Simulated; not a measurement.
# Gap series from Au(111) / 4.0 Å vacuum / Au(111), part 2 of 2

Wanted: the decay constant and apparent barrier from a series of gaps about Au(111) / 4.0 Å vacuum / Au(111).

unnamed code; plane-wave DFT, PBE, PAW files; density and current solved under bias between two reservoirs (Landauer), atoms on ideal sites; PAW set soft_1.

So far. Step 2 (Gap of 4.0 Å): I/V at 0.4 V is 0.1903 G0 per cell.

### Step 3. Gap of 5.5 Å, plane to plane

The gap changes to 5.5 Å.

The cell differs from the one that the last finished run ended in (c 65.092 → 66.592 Å).

The input, input.yaml:

```yaml
crystal:
  lattice:
    - [2.8837582304, 0.0, 0.0]
    - [-1.4418791152, 2.4974078859, 0.0]
    - [0.0, 0.0, 66.5915747065]
  atoms:
    - { symbol: Au, position: [0.0, 0.0, 0.1051184032] }
    - { symbol: Au, position: [0.3333333333, 0.6666666667, 0.1404769113] }
    - { symbol: Au, position: [0.6666666667, 0.3333333333, 0.1758354195] }
    - { symbol: Au, position: [0.0, 0.0, 0.2111939276] }
    - { symbol: Au, position: [0.3333333333, 0.6666666667, 0.2465524357] }
    - { symbol: Au, position: [0.6666666667, 0.3333333333, 0.2819109438] }
    - { symbol: Au, position: [0.0, 0.0, 0.317269452] }
    - { symbol: Au, position: [0.3333333333, 0.6666666667, 0.3526279601] }
    - { symbol: Au, position: [0.6666666667, 0.3333333333, 0.3879864682] }
    - { symbol: Au, position: [0.0, 0.0, 0.4233449763] }
    - { symbol: Au, position: [0.3333333333, 0.6666666667, 0.4587034845] }
    - { symbol: Au, position: [0.0, 0.0, 0.5412965155] }
    - { symbol: Au, position: [0.3333333333, 0.6666666667, 0.5766550237] }
    - { symbol: Au, position: [0.6666666667, 0.3333333333, 0.6120135318] }
    - { symbol: Au, position: [0.0, 0.0, 0.6473720399] }
    - { symbol: Au, position: [0.3333333333, 0.6666666667, 0.682730548] }
    - { symbol: Au, position: [0.6666666667, 0.3333333333, 0.7180890562] }
    - { symbol: Au, position: [0.0, 0.0, 0.7534475643] }
    - { symbol: Au, position: [0.3333333333, 0.6666666667, 0.7888060724] }
    - { symbol: Au, position: [0.6666666667, 0.3333333333, 0.8241645805] }
    - { symbol: Au, position: [0.0, 0.0, 0.8595230887] }
    - { symbol: Au, position: [0.3333333333, 0.6666666667, 0.8948815968] }
kpoints:
  mp_grid: { grid: [8, 8, 1] }
hamiltonian:
  xc: pbe
  pseudopotentials: { kind: paw, paw: { folder: soft_1 } }
scf:
  occupations: { method: fermi_dirac, width: 0.1 }
  max_iter: 80
output:
  current_voltage:
    leads: [[4, 5], [15, 16]]
    bias: [0.4, 0.8]
    kmesh: [18, 18]
    de: 0.036
    electrode_ends: [10, 11]
  write_potential: true
  write_density: true
  volumetric_format: npy
```

Launch:

```bash
$ dft run input.yaml --threads 4 --pin off --max-ram 15360MiB --backend cpu --events-out ev --progress --plain --runs-dir out
```

Numbers of over 12 decimals in the logs are rounded to 6 here.

Log:

```text
[...]
Crystal: 22 atoms, lattice volume = 479.587 Å³
Basis set: ecut = 420 eV, 9403 PW (Γ)
Bands: 251, of which v1, the nominal top of the filled ones, is band 209 counted from 1 (208 counted from 0)
Symmetry: 12 space group operations
[...]
k-points: 10 of 64
[...]
SCF iter   1: F=—  HF=-289330.241865 eV  |F-HF|=—  |Δ(HF+E_count)|=         —  Δρ=5.98e-2  dr2=2.15e1  ethr=3.10e-3  ⟨swp⟩=5.8  Hψ=8843  notcnv=0  defer=111
[...]
SCF iter   9: F=-289324.693439 eV  HF=-289324.693439 eV  |F-HF|=2.04e-8  |Δ(HF+E_count)|=   1.13e-7  Δρ=3.09e-6  dr2=5.41e-8  ethr=2.39e-11  ⟨swp⟩=14.4  Hψ=11840  notcnv=0
SCF 1 converged in 9 iterations: F = -289324.693439 eV  dr2 = 5.41e-8
[...]
bias +0 V, iteration  1: dr2 9.70e-2 eV, mean Fermi level 14.9609 eV
bias +0 V, iteration  2: dr2 3.67e-3 eV, mean Fermi level 14.9513 eV
bias +0 V, iteration  3: dr2 3.11e-4 eV, mean Fermi level 14.9586 eV
bias +0 V, iteration  4: dr2 1.82e-5 eV, mean Fermi level 14.9572 eV
bias +0 V, iteration  5: dr2 8.76e-7 eV, mean Fermi level 14.9578 eV
bias +0 V, iteration  6: dr2 1.08e-7 eV, mean Fermi level 14.9580 eV
bias +0 V, iteration  7: dr2 1.27e-8 eV, mean Fermi level 14.9580 eV
bias +0.4 V, iteration  1: dr2 7.18e1 eV, mean Fermi level 14.9759 eV
bias +0.4 V, iteration  2: dr2 9.49e0 eV, mean Fermi level 14.9582 eV
bias +0.4 V, iteration  3: dr2 1.91e-1 eV, mean Fermi level 14.9587 eV
bias +0.4 V, iteration  4: dr2 1.11e-3 eV, mean Fermi level 14.9589 eV
bias +0.4 V, iteration  5: dr2 3.00e-5 eV, mean Fermi level 14.9584 eV
bias +0.4 V, iteration  6: dr2 3.30e-6 eV, mean Fermi level 14.9585 eV
bias +0.4 V, iteration  7: dr2 3.32e-7 eV, mean Fermi level 14.9585 eV
bias +0.4 V, iteration  8: dr2 2.04e-8 eV, mean Fermi level 14.9585 eV
bias +0.8 V, iteration  1: dr2 1.86e-3 eV, mean Fermi level 14.9582 eV
bias +0.8 V, iteration  2: dr2 8.56e-5 eV, mean Fermi level 14.9576 eV
bias +0.8 V, iteration  3: dr2 5.13e-5 eV, mean Fermi level 14.9573 eV
bias +0.8 V, iteration  4: dr2 4.91e-7 eV, mean Fermi level 14.9573 eV
bias +0.8 V, iteration  5: dr2 6.70e-8 eV, mean Fermi level 14.9573 eV
transmission: 117 of 1147 steps passed
transmission: 232 of 1147 steps passed
[...]
transmission: 1221 of 1221 steps passed
[...]
SCF converged after 9 iterations
Free energy (F): -289324.693439 eV
[...]
Internal energy: -289324.408582 eV  (E = F + TS)
E sigma→0 (E₀):  -289324.551010 eV
Entropy (-TS):   -0.284857 eV (-12.948 meV/atom)
Fermi energy:    14.947425 eV
[...]
--- Band table (eV; the first three rows and the last of 10) ---
  k-point 0: bands = [... 205 lower, 12.7460, 12.7461, 12.7461, 12.8929, 12.8929, 12.8929, 12.8929, 12.9690, ... 38 higher]
  k-point 1: bands = [... 205 lower, 12.7591, 12.7658, 12.7659, 12.9173, 12.9174, 12.9988, 12.9988, 13.2212, ... 38 higher]
  k-point 2: bands = [... 205 lower, 12.9451, 12.9650, 12.9651, 13.0604, 13.0604, 13.5695, 13.5902, 14.2943, ... 38 higher]
  k-point 9: bands = [... 205 lower, 17.0732, 17.3160, 17.3179, 17.3883, 17.3910, 17.7344, 17.7394, 17.8232, ... 38 higher]
--- Current–voltage curve ---
[...]
electrodes : end at 30.55 and 36.05 Å
  density    : 267 bands, filled at a thermal energy of 1.000e-1 eV; current at 300 K
[...]
At 0 V the conductance is 8.6979e-7 S, 1.2077e13 S/m².
```

Run time: 6.1 min. Hardware: 4 threads of Arm Neoverse V1, shared host; peak memory 3.6 GiB; 23 min of CPU time.

This step gave:

| Item | Value |
| --- | --- |
| free energy | -289324.6934 eV |
| energy at zero smearing | -289324.5510 eV |
| Fermi energy | 14.95 eV |
| conductance at 0 V | 1.21e13 S/m² |
| conductance at 0 V per cell | 0.01123 G₀ |
| current at 0.4 V | 3.26e-7 A |
| voltage drop at 0.4 V | 0.3952 V |
| current at 0.8 V | 5.78e-7 A |
| voltage drop at 0.8 V | 0.7882 V |
| I/V at the lowest positive bias, per cell | 0.01051 G₀ |

Cell area 7.202 Å². The current through one cell, I by bias:

| bias (V) | current through one cell, I (μA) |
| --- | --- |
| 0.000 | 0 |
| 0.400 | 0.326 |
| 0.800 | 0.578 |

Curves for up to five of the biases; the window between the two Fermi levels is ±V/2. The transmission per spin, zone mean by energy, zero at the mean Fermi level; read off at these points:

| energy (eV) | 0 V | 0.4 V | 0.8 V |
| --- | --- | --- | --- |
| -0.684 | - | - | 0.00667 |
| -0.612 | - | - | 0.00696 |
| -0.540 | - | - | 0.00730 |
| -0.504 | - | - | 0.00749 |
| -0.432 | - | 0.00804 | 0.00790 |
| -0.360 | - | 0.00847 | 0.00835 |
| -0.288 | 0.00896 | 0.00893 | 0.00879 |
| -0.216 | 0.00946 | 0.00942 | 0.00918 |
| -0.180 | 0.00972 | 0.00967 | 0.00932 |
| -0.108 | 0.0103 | 0.0102 | 0.00868 |
| -0.036 | 0.0109 | 0.0107 | 0.00914 |
| 0.000 | 0.0112 | 0.0110 | 0.00936 |
| 0.036 | 0.0116 | 0.0111 | 0.00958 |
| 0.108 | 0.0122 | 0.0103 | 0.00989 |
| 0.180 | 0.0128 | 0.0109 | 0.00903 |
| 0.216 | 0.0129 | 0.0112 | 0.00928 |
| 0.288 | 0.0120 | 0.0117 | 0.00980 |
| 0.360 | - | 0.0104 | 0.0104 |
| 0.432 | - | 0.0110 | 0.0110 |
| 0.504 | - | - | 0.0117 |
| 0.540 | - | - | 0.0121 |
| 0.612 | - | - | 0.0130 |
| 0.684 | - | - | 0.0139 |

Table of open channels of the leads at 0 V, zone mean by energy, zero at the Fermi level:

| energy (eV) | channels left | channels right |
| --- | --- | --- |
| -0.288 | 0.769 | 0.769 |
| -0.252 | 0.806 | 0.806 |
| -0.216 | 0.806 | 0.806 |
| -0.180 | 0.806 | 0.806 |
| -0.144 | 0.806 | 0.806 |
| -0.108 | 0.806 | 0.806 |
| -0.072 | 0.806 | 0.806 |
| -0.036 | 0.806 | 0.806 |
| 0.000 | 0.806 | 0.806 |
| 0.036 | 0.806 | 0.806 |
| 0.072 | 0.806 | 0.806 |
| 0.108 | 0.806 | 0.806 |
| 0.144 | 0.806 | 0.806 |
| 0.180 | 0.806 | 0.806 |
| 0.216 | 0.806 | 0.806 |
| 0.252 | 0.806 | 0.806 |
| 0.288 | 0.787 | 0.787 |

Hartree potential energy less that at 0 V, planar mean against z:

| z (Å) | 0.4 V (eV) | 0.8 V (eV) |
| --- | --- | --- |
| 0 | -0.00471 | -0.00769 |
| 2 | 0.0686 | 0.138 |
| 4 | 0.142 | 0.283 |
| 6 | 0.197 | 0.392 |
| 8 | 0.199 | 0.396 |
| 10 | 0.200 | 0.398 |
| 12 | 0.200 | 0.398 |
| 14 | 0.200 | 0.397 |
| 16 | 0.199 | 0.396 |
| 18 | 0.198 | 0.393 |
| 20 | 0.197 | 0.392 |
| 22 | 0.198 | 0.393 |
| 24 | 0.199 | 0.395 |
| 26 | 0.199 | 0.396 |
| 28 | 0.200 | 0.399 |
| 30 | 0.194 | 0.388 |
| 32 | 0.160 | 0.325 |
| 34 | -0.0898 | -0.168 |
| 36 | -0.193 | -0.385 |
| 38 | -0.198 | -0.396 |
| 40 | -0.197 | -0.392 |
| 42 | -0.196 | -0.391 |
| 44 | -0.196 | -0.393 |
| 46 | -0.197 | -0.395 |
| 48 | -0.198 | -0.396 |
| 50 | -0.198 | -0.397 |
| 52 | -0.199 | -0.398 |
| 54 | -0.199 | -0.399 |
| 56 | -0.198 | -0.398 |
| 58 | -0.198 | -0.399 |
| 60 | -0.198 | -0.397 |
| 62 | -0.169 | -0.334 |
| 64 | -0.0992 | -0.195 |
| 66 | -0.0263 | -0.0506 |

I/V at 0.4 V is 0.01051 G0 per cell, against 0.1903 at 4 Å.

By hand for the two widest gaps: β = ln(0.190/0.0105) / (5.5 − 4) Å = 1.93 Å⁻¹, and ħ²β²/8m = 0.9525 eV Å² × β² = 3.55 eV.

### Step 4. Differences of the sweep at 4.0 Å

This step: plane-wave DFT, PBE, PAW files; density and current solved under bias between two reservoirs (Landauer), differences of the sweep; PAW set soft_1.

dI/dV by differences against bias:

| bias (V) | dI/dV by differences (G0 a cell) |
| --- | --- |
| 0.200 | 0.190 |
| 0.600 | 0.167 |

### Step 5. Differences of the sweep at 5.5 Å

Table of dI/dV by differences by bias:

| bias (V) | dI/dV by differences (G0 a cell) |
| --- | --- |
| 0.200 | 0.0105 |
| 0.600 | 0.00816 |

### Step 6. Fit against the gap

This step: plane-wave DFT, PBE, PAW files; density and current solved under bias between two reservoirs (Landauer), atoms on ideal sites; fit of ln against the gap; PAW set soft_1.

Conductance at 0 V against gap:

| gap (Å) | conductance at 0 V (S/m²) |
| --- | --- |
| 4.000 | 2.1e14 |
| 5.500 | 1.2e13 |

Table of current at 0.8 V by gap:

| gap (Å) | current at 0.8 V (μA) |
| --- | --- |
| 4.000 | 11.1 |
| 5.500 | 0.578 |

### Step 7. Outcome

| Item | Value |
| --- | --- |
| I/V at 0.4 V, gap 4 Å | 0.1903 G0 per cell |
| I/V at 0.4 V, gap 5.5 Å | 0.01051 G0 per cell |
| decay constant β between the two widest gaps | 1.93 Å⁻¹ |
| apparent barrier ħ²β²/8m from the widest gaps | 3.55 eV |

What this shows: Between the two widest gaps the current (at 0.4 V) falls by a factor of 6.9 per ångström (β = 1.9 Å⁻¹), an apparent barrier of 3.6 eV. The gaps are counted from plane to plane of nuclei. An apparent barrier under the work function is expected while the two surface potentials overlap. At 0.8 V the share of the bias that falls between the cuts in the two leads rises from 88 % at 4 Å to 98.5 % at 5.5 Å. On every other k-point the current at 5.5 Å differs by up to 20 % (at 0.4 V), so the mesh isn't converged. Spin-orbit coupling is left out, which matters for Au.

[Logs are printed without paths, hosts, clocks, repeated set-up lines and the standing remarks that a program may print on its own settings, such as how far it seeks lower states.]

[Hosts, paths, dates, database ids (printed as entryN), source tags and the programs' standing remarks are cut or masked in the printed files.]
